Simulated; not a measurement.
# Simulated STM of Al(100)-(2x1)-Cu surface alloy, part 3 of 4

What would an STM show on Al(100)-(2x1)-Cu surface alloy at several biases?

Plane-wave DFT, PBE-D3(BJ), built-in PAW (the session's first sound run).

So far, work function, upper face (eV): step 2 (relaxation) 4.40; step 3 (band densities for the images) 4.39.

## (4) Another functional: hamiltonian.xc = "r2scan"

This step: plane-wave DFT, r2SCAN, built-in PAW; Tersoff-Hamann images, but for the change named below.

The geometry is kept and the functional is r2SCAN; other changes against the main runs: but for the change named below files, cutoff 420 → 500 and no dispersion term, which doesn't act on the electrons.

The input, input.yaml:

```yaml
crystal:
  lattice:
    - [5.7275649276, 0.0, 0.0]
    - [0.0, 2.8637824638, 0.0]
    - [0.0, 0.0, 23.551]
  atoms:
    - { symbol: Al, position: [0.25, 0.5, 0.3609188569] }
    - { symbol: Al, position: [0.75, 0.5, 0.3609188569] }
    - { symbol: Al, position: [0.0, 0.0, 0.446902467] }
    - { symbol: Al, position: [0.5, 0.0, 0.446902467] }
    - { symbol: Al, position: [0.2441845787, 0.5, 0.5354228688] }
    - { symbol: Al, position: [0.7558154213, 0.5, 0.5354228688] }
    - { symbol: Al, position: [0.0, 0.0, 0.6216422204] }
    - { symbol: Cu, position: [0.5, 0.0, 0.5984044488] }
kpoints:
  mp_grid: { grid: [10, 20, 1] }
hamiltonian:
  xc: r2scan
scf:
  occupations: { method: fermi_dirac, width: 0.05 }
  convergence: { dr2_threshold: 1.0e-09 }
  n_extra_bands: 18
efield:
  axis: 3
  dipole_correction: true
  ramp_position: 0.97
  ramp_width: 0.06
output:
  band_densities: [{ e_range: [-0.4, 0] }, { e_range: [0, 0.4] }]
  write_potential: true
  write_density: true
  volumetric_format: npy
```

Command:

```bash
dft run input.yaml --threads 2 --pin off --max-ram 3072MiB --backend cpu --events-out ev --progress --plain --runs-dir out
```

Numbers of over 12 decimals in the logs are rounded to 6 here.

Log:

```text
[...]
Crystal: 8 atoms, lattice volume = 386.295 Å³
Basis set: ecut = 500 eV, 9843 PW (Γ), exchange–correlation on 180×96×720 points (64 copies of the dense FFT grid, shifted against one another)
Bands: 38, of which v1, the nominal top of the filled ones, is band 20 counted from 1 (19 counted from 0)
Symmetry: 4 space group operations
[...]
k-points: 66 of 200
[...]
SCF iter   1: F=—  HF=-10411.712507 eV  |F-HF|=—  |Δ(HF+E_count)|=         —  Δρ=8.65e-3  dr2=2.42e-1  dr2_τ=2.54e-2  ethr=1.77e-3  p=-0.018 e·Å  D=-8.36e-3 V/Å  ΔV_dip=0.20 eV  dr2_dipole=1.73e-2  V_vac-E_F(+/−)=4.36/4.17 eV  ⟨swp⟩=8.3  Hψ=14252  notcnv=0  defer=314
[...]
SCF iter  12: F=-10411.733057 eV  HF=-10411.733057 eV  |F-HF|=2.00e-11  |Δ(HF+E_count)|=  2.04e-10  Δρ=5.80e-8  dr2=9.19e-12  dr2_τ=4.89e-14  ethr=1.00e-12  p=-0.002 e·Å  D=-1.17e-3 V/Å  ΔV_dip=0.03 eV  dr2_dipole=8.78e-15  V_vac-E_F(+/−)=4.46/4.43 eV  ⟨swp⟩=3.5  Hψ=7428  notcnv=0
SCF 1 converged in 12 iterations: F = -10411.733057 eV  dr2 = 9.19e-12
[...]
SCF converged after 12 iterations
an eigenvalue changed by more than its tolerance at an iteration that met the thresholds in force, so the SCF went on 1 time: the last check found none over its tolerance
Free energy (F): -10411.733057 eV
[...]
Internal energy: -10411.706987 eV  (E = F + TS)
E sigma→0 (E₀):  -10411.720022 eV
Entropy (-TS):   -0.026070 eV (-3.259 meV/atom)
Fermi energy:    -0.029072 eV
Dipole field:    D = -0.001170 V/Å  (p = -0.002497 e·Å, saw-weighted, corrected)
Work function:   Φ+ = 4.4587 eV   Φ− = 4.4311 eV
[...]
--- Band table (eV; the first three rows and the last of 66) ---
  k-point 0: bands = [... 16 lower, -2.9850, -2.4665, -1.9200, -1.4031, 0.6443, 1.1497, 1.9133, 3.5402, ... 14 higher]
  k-point 1: bands = [... 16 lower, -2.9823, -2.4030, -1.8818, -1.3610, 0.6885, 1.1966, 1.9545, 3.5883, ... 14 higher]
  k-point 2: bands = [... 16 lower, -2.9652, -2.2297, -1.7670, -1.2342, 0.8211, 1.3354, 2.0698, 3.6262, ... 14 higher]
  k-point 65: bands = [... 16 lower, -2.3282, -1.5496, -1.4354, -0.9724, -0.3421, 1.1851, 1.5584, 2.0358, ... 14 higher]
--- Band densities, each state counted as filled ---
  window                                       electrons  max residual (eV)  cut levels
  e_range: [-0.4, 0]                            1.390000             2.3e-6           0
  e_range: [0, 0.4]                             1.260000             5.2e-6           0
```

It took 5.5 min on 2 threads of Arm Neoverse N1, shared host; peak memory 2.1 GiB.

Numbers from this step:

```yaml
energy_at_zero_smearing: -10411.7200 eV
work_function_upper_face: 4.459 eV
work_function_lower_face: 4.431 eV
dipole_along_the_normal: -0.002497 e·Å
decay_constant_at_minus_0p4_v: 1.241 Å⁻¹
decay_constant_at_plus_0p4_v: 1.209 Å⁻¹
step_between_the_vacuum_levels: 0.02754 eV
```

Tip height over the top atom over a1 and a2. Constant current at the density 8.847e-05 e/Å^3, sample bias -0.4 V.

Ten even steps from '_' (2.54 Å) to '@' (3.26 Å):
```
@@@@@@%%##**++==--::........::--++**##%%@@@@@@
@@@@@@%%##**++==--::........::--==**##%%@@@@@@
@@@@@@%%##**++==--::........::--==**##%%@@@@@@
@@@@@@%%##**++==::..........::--==**##%%%%@@@@
@@@@@@%%##**++--::....____..::--==++##%%%%@@@@
@@@@@@%%##**++--::....____..::--==++**##%%@@@@
@@@@%%%%##**++--::..______....--==++**##%%@@@@
@@@@%%%%##**==--::..________..::==++**##%%@@@@
@@@@%%%%##**==--::..________..::==++**##%%%%@@
@@@@%%####++==--::..________..::--++**##%%%%@@
@@@@%%####++==--..__________..::--++**##%%%%@@
@@%%%%##**++==--..__________..::--++**##%%%%@@
@@@@%%####++==--..__________..::--++**##%%%%@@
@@@@%%####++==--::..________..::--++**##%%%%@@
@@@@%%%%##**==--::..________..::==++**##%%%%@@
@@@@%%%%##**==--::..________..::==++**##%%@@@@
@@@@%%%%##**++--::..______....--==++**##%%@@@@
@@@@@@%%##**++--::....____..::--==++**##%%@@@@
@@@@@@%%##**++--::....____..::--==++##%%%%@@@@
@@@@@@%%##**++==::..........::--==**##%%%%@@@@
@@@@@@%%##**++==--::........::--==**##%%@@@@@@
@@@@@@%%##**++==--::........::--==**##%%@@@@@@
@@@@@@%%##**++==--::........::--++**##%%@@@@@@
@@@@@@%%##**++==--::........::--++**##%%@@@@@@
```
Columns: a1 from 0 to 0.978; rows upwards: a2 from 0 to 0.958.

Tip height over the top atom over a1 and a2. Constant current at the density 7.955e-05 e/Å^3, sample bias +0.4 V.

Values in Å, 12 rows by 16 columns, each cell a mean:
```
3.19 3.18 3.13 3.06 2.98 2.90 2.85 2.82 2.81 2.84 2.88 2.95 3.03 3.10 3.16 3.19
3.18 3.17 3.12 3.05 2.97 2.89 2.84 2.81 2.80 2.83 2.87 2.94 3.02 3.09 3.15 3.18
3.17 3.15 3.10 3.03 2.95 2.88 2.83 2.79 2.79 2.81 2.86 2.93 3.01 3.08 3.14 3.16
3.15 3.13 3.08 3.02 2.94 2.86 2.81 2.78 2.77 2.80 2.84 2.91 2.99 3.06 3.12 3.15
3.14 3.12 3.07 3.00 2.92 2.84 2.79 2.76 2.76 2.78 2.82 2.89 2.97 3.05 3.10 3.13
3.13 3.11 3.06 2.99 2.91 2.84 2.79 2.76 2.75 2.77 2.82 2.89 2.97 3.04 3.10 3.12
3.13 3.11 3.06 2.99 2.91 2.84 2.79 2.76 2.76 2.78 2.82 2.89 2.97 3.04 3.10 3.13
3.14 3.12 3.07 3.01 2.93 2.85 2.80 2.77 2.77 2.79 2.83 2.90 2.98 3.05 3.11 3.14
3.16 3.14 3.09 3.02 2.95 2.87 2.82 2.79 2.78 2.80 2.85 2.92 3.00 3.07 3.13 3.16
3.18 3.16 3.11 3.04 2.96 2.89 2.83 2.80 2.80 2.82 2.86 2.94 3.02 3.09 3.15 3.17
3.19 3.17 3.12 3.06 2.98 2.90 2.85 2.81 2.81 2.83 2.88 2.95 3.03 3.10 3.16 3.19
3.20 3.18 3.13 3.06 2.98 2.91 2.85 2.82 2.81 2.84 2.88 2.95 3.03 3.11 3.17 3.19
```
Columns: a1 from 0 to 0.978; rows upwards: a2 from 0 to 0.958.

The work function comes to 4.46 eV, +0.07 eV from the first level.

## (5) Another functional: hamiltonian.xc = "lda"

This step: plane-wave DFT, LDA, built-in PAW; Tersoff-Hamann images, but for the change named below.

The geometry is kept and the functional is LDA; other changes against the main runs: but for the change named below files and no dispersion term, which doesn't act on the electrons.

input.yaml: that of step 4 with these lines changed.

```diff
@@ -17,3 +17,3 @@
 hamiltonian:
-  xc: r2scan
+  xc: lda
 scf:
```

Log:

```text
[...]
Crystal: 8 atoms, lattice volume = 386.295 Å³
Basis set: ecut = 420 eV, 7573 PW (Γ)
Bands: 38, of which v1, the nominal top of the filled ones, is band 20 counted from 1 (19 counted from 0)
Symmetry: 4 space group operations
[...]
k-points: 66 of 200
[...]
SCF iter   1: F=—  HF=-10143.314048 eV  |F-HF|=—  |Δ(HF+E_count)|=         —  Δρ=4.31e-3  dr2=1.52e-1  ethr=1.77e-3  p=-0.018 e·Å  D=-8.36e-3 V/Å  ΔV_dip=0.20 eV  dr2_dipole=2.91e-2  V_vac-E_F(+/−)=4.57/4.37 eV  ⟨swp⟩=8.4  Hψ=14370  notcnv=0  defer=282
[...]
SCF iter   9: F=-10143.301249 eV  HF=-10143.301249 eV  |F-HF|=2.41e-9  |Δ(HF+E_count)|=   5.73e-8  Δρ=2.94e-7  dr2=4.53e-10  ethr=2.50e-12  p=-0.009 e·Å  D=-4.39e-3 V/Å  ΔV_dip=0.10 eV  dr2_dipole=5.71e-12  V_vac-E_F(+/−)=4.59/4.49 eV  ⟨swp⟩=19.8  Hψ=15567  notcnv=0
SCF 1 converged in 9 iterations: F = -10143.301249 eV  dr2 = 4.53e-10
[...]
SCF converged after 9 iterations
Free energy (F): -10143.301249 eV
[...]
Internal energy: -10143.272108 eV  (E = F + TS)
E sigma→0 (E₀):  -10143.286679 eV
Entropy (-TS):   -0.029141 eV (-3.643 meV/atom)
Fermi energy:    -0.170072 eV
Dipole field:    D = -0.004396 V/Å  (p = -0.009385 e·Å, saw-weighted, corrected)
Work function:   Φ+ = 4.5916 eV   Φ− = 4.4880 eV
[...]
--- Band table (eV; the first three rows and the last of 66) ---
  k-point 0: bands = [... 16 lower, -3.0316, -2.4427, -1.9544, -1.4588, 0.4558, 0.8500, 1.6280, 3.1302, ... 14 higher]
  k-point 1: bands = [... 16 lower, -3.0263, -2.3837, -1.9195, -1.4180, 0.4971, 0.8953, 1.6684, 3.1765, ... 14 higher]
  k-point 2: bands = [... 16 lower, -3.0048, -2.2207, -1.8141, -1.2957, 0.6209, 1.0295, 1.7862, 3.2609, ... 14 higher]
  k-point 65: bands = [... 16 lower, -2.3359, -1.5882, -1.5195, -1.0488, -0.5082, 0.9367, 1.2756, 1.7769, ... 14 higher]
--- Band densities, each state counted as filled ---
  window                                       electrons  max residual (eV)  cut levels
  e_range: [-0.4, 0]                            1.450000             7.2e-6           0
  e_range: [0, 0.4]                             1.360000             3.5e-5           0
```

Run time: 2 min. Hardware: 2 threads; peak memory 1.3 GiB; 3.7 min of CPU time.

Numbers from this step:

* energy at zero smearing: -10143.2867 eV
* work function, upper face: 4.592 eV
* work function, lower face: 4.488 eV
* dipole along the normal: -0.009385 e·Å
* decay constant at -0.4 V: 1.227 Å⁻¹
* step between the vacuum levels: 0.1035 eV

Tip height over the top atom over a1 and a2. Constant current at the density 1.001e-04 e/Å^3, sample bias -0.4 V.

Ten even steps from '_' (2.57 Å) to '@' (3.26 Å):
```
@@@@@@%%##**==--::......::--==**##%%@@@@
@@@@@@%%##++==--::......::--==++##%%@@@@
@@@@@@%%##++==--..........--==++##%%@@@@
@@@@@@%%##++==::....__....::==++##%%@@@@
@@@@%%%%**++==::..______..::==++**%%%%@@
@@@@%%##**++--::..______..::--++**##%%@@
@@@@%%##**++--::..______..::--++**##%%@@
@@%%%%##**++--::..______..::--++**##%%%%
@@%%%%##**==--::__________::--==**##%%%%
@@%%%%##**==--::__________::--==**##%%%%
@@%%%%##**==--::__________::--==**##%%%%
@@%%%%##**++--::..______..::--++**##%%%%
@@@@%%##**++--::..______..::--++**##%%@@
@@@@%%##**++--::..______..::--++**##%%@@
@@@@%%%%**++==::..______..::==++**%%%%@@
@@@@@@%%##++==::....__....::==++##%%@@@@
@@@@@@%%##++==--..........--==++##%%@@@@
@@@@@@%%##++==--::......::--==++##%%@@@@
@@@@@@%%##**==--::......::--==**##%%@@@@
@@@@@@%%##**==--::......::--==**##%%@@@@
```
Columns: a1 from 0 to 0.95; rows upwards: a2 from 0 to 0.95.

Tip height over the top atom over a1 and a2. Constant current at the density 9.400e-05 e/Å^3, sample bias +0.4 V.

Ten even steps from '_' (2.77 Å) to '@' (3.18 Å):
```
@@@@@@%%**++--::..........::--++**%%@@@@
@@@@@@%%**++--::..........::--++**%%@@@@
@@@@%%##**++--::..........::--++**##%%@@
@@@@%%##**==--::....__....::--==**##%%@@
@@@@%%##**==--::..______..::--==**##%%@@
@@@@%%##**==--....______....--==**##%%@@
@@%%%%##++==::..__________..::==++##%%%%
%%%%%%##++==::..__________..::==++##%%%%
%%%%##**++==::..__________..::==++**##%%
%%%%##**++==::..__________..::==++**##%%
%%%%##**++==::..__________..::==++**##%%
%%%%%%##++==::..__________..::==++##%%%%
@@%%%%##++==::..__________..::==++##%%%%
@@@@%%##**==--....______....--==**##%%@@
@@@@%%##**==--::..______..::--==**##%%@@
@@@@%%##**==--::....__....::--==**##%%@@
@@@@%%##**++--::..........::--++**##%%@@
@@@@@@%%**++--::..........::--++**%%@@@@
@@@@@@%%**++--::..........::--++**%%@@@@
@@@@@@%%**++--::..........::--++**%%@@@@
```
Columns: a1 from 0 to 0.95; rows upwards: a2 from 0 to 0.95.

The work function comes to 4.59 eV, +0.20 eV from the first level.

(Continued in part 4 of 4.)

[Logs are printed without paths, hosts, clocks, repeated set-up lines and the standing remarks that a program may print on its own settings, such as how far it seeks lower states.]

[Hosts, paths, dates, database ids (printed as entryN), source tags and the programs' standing remarks are cut or masked in the printed files.]
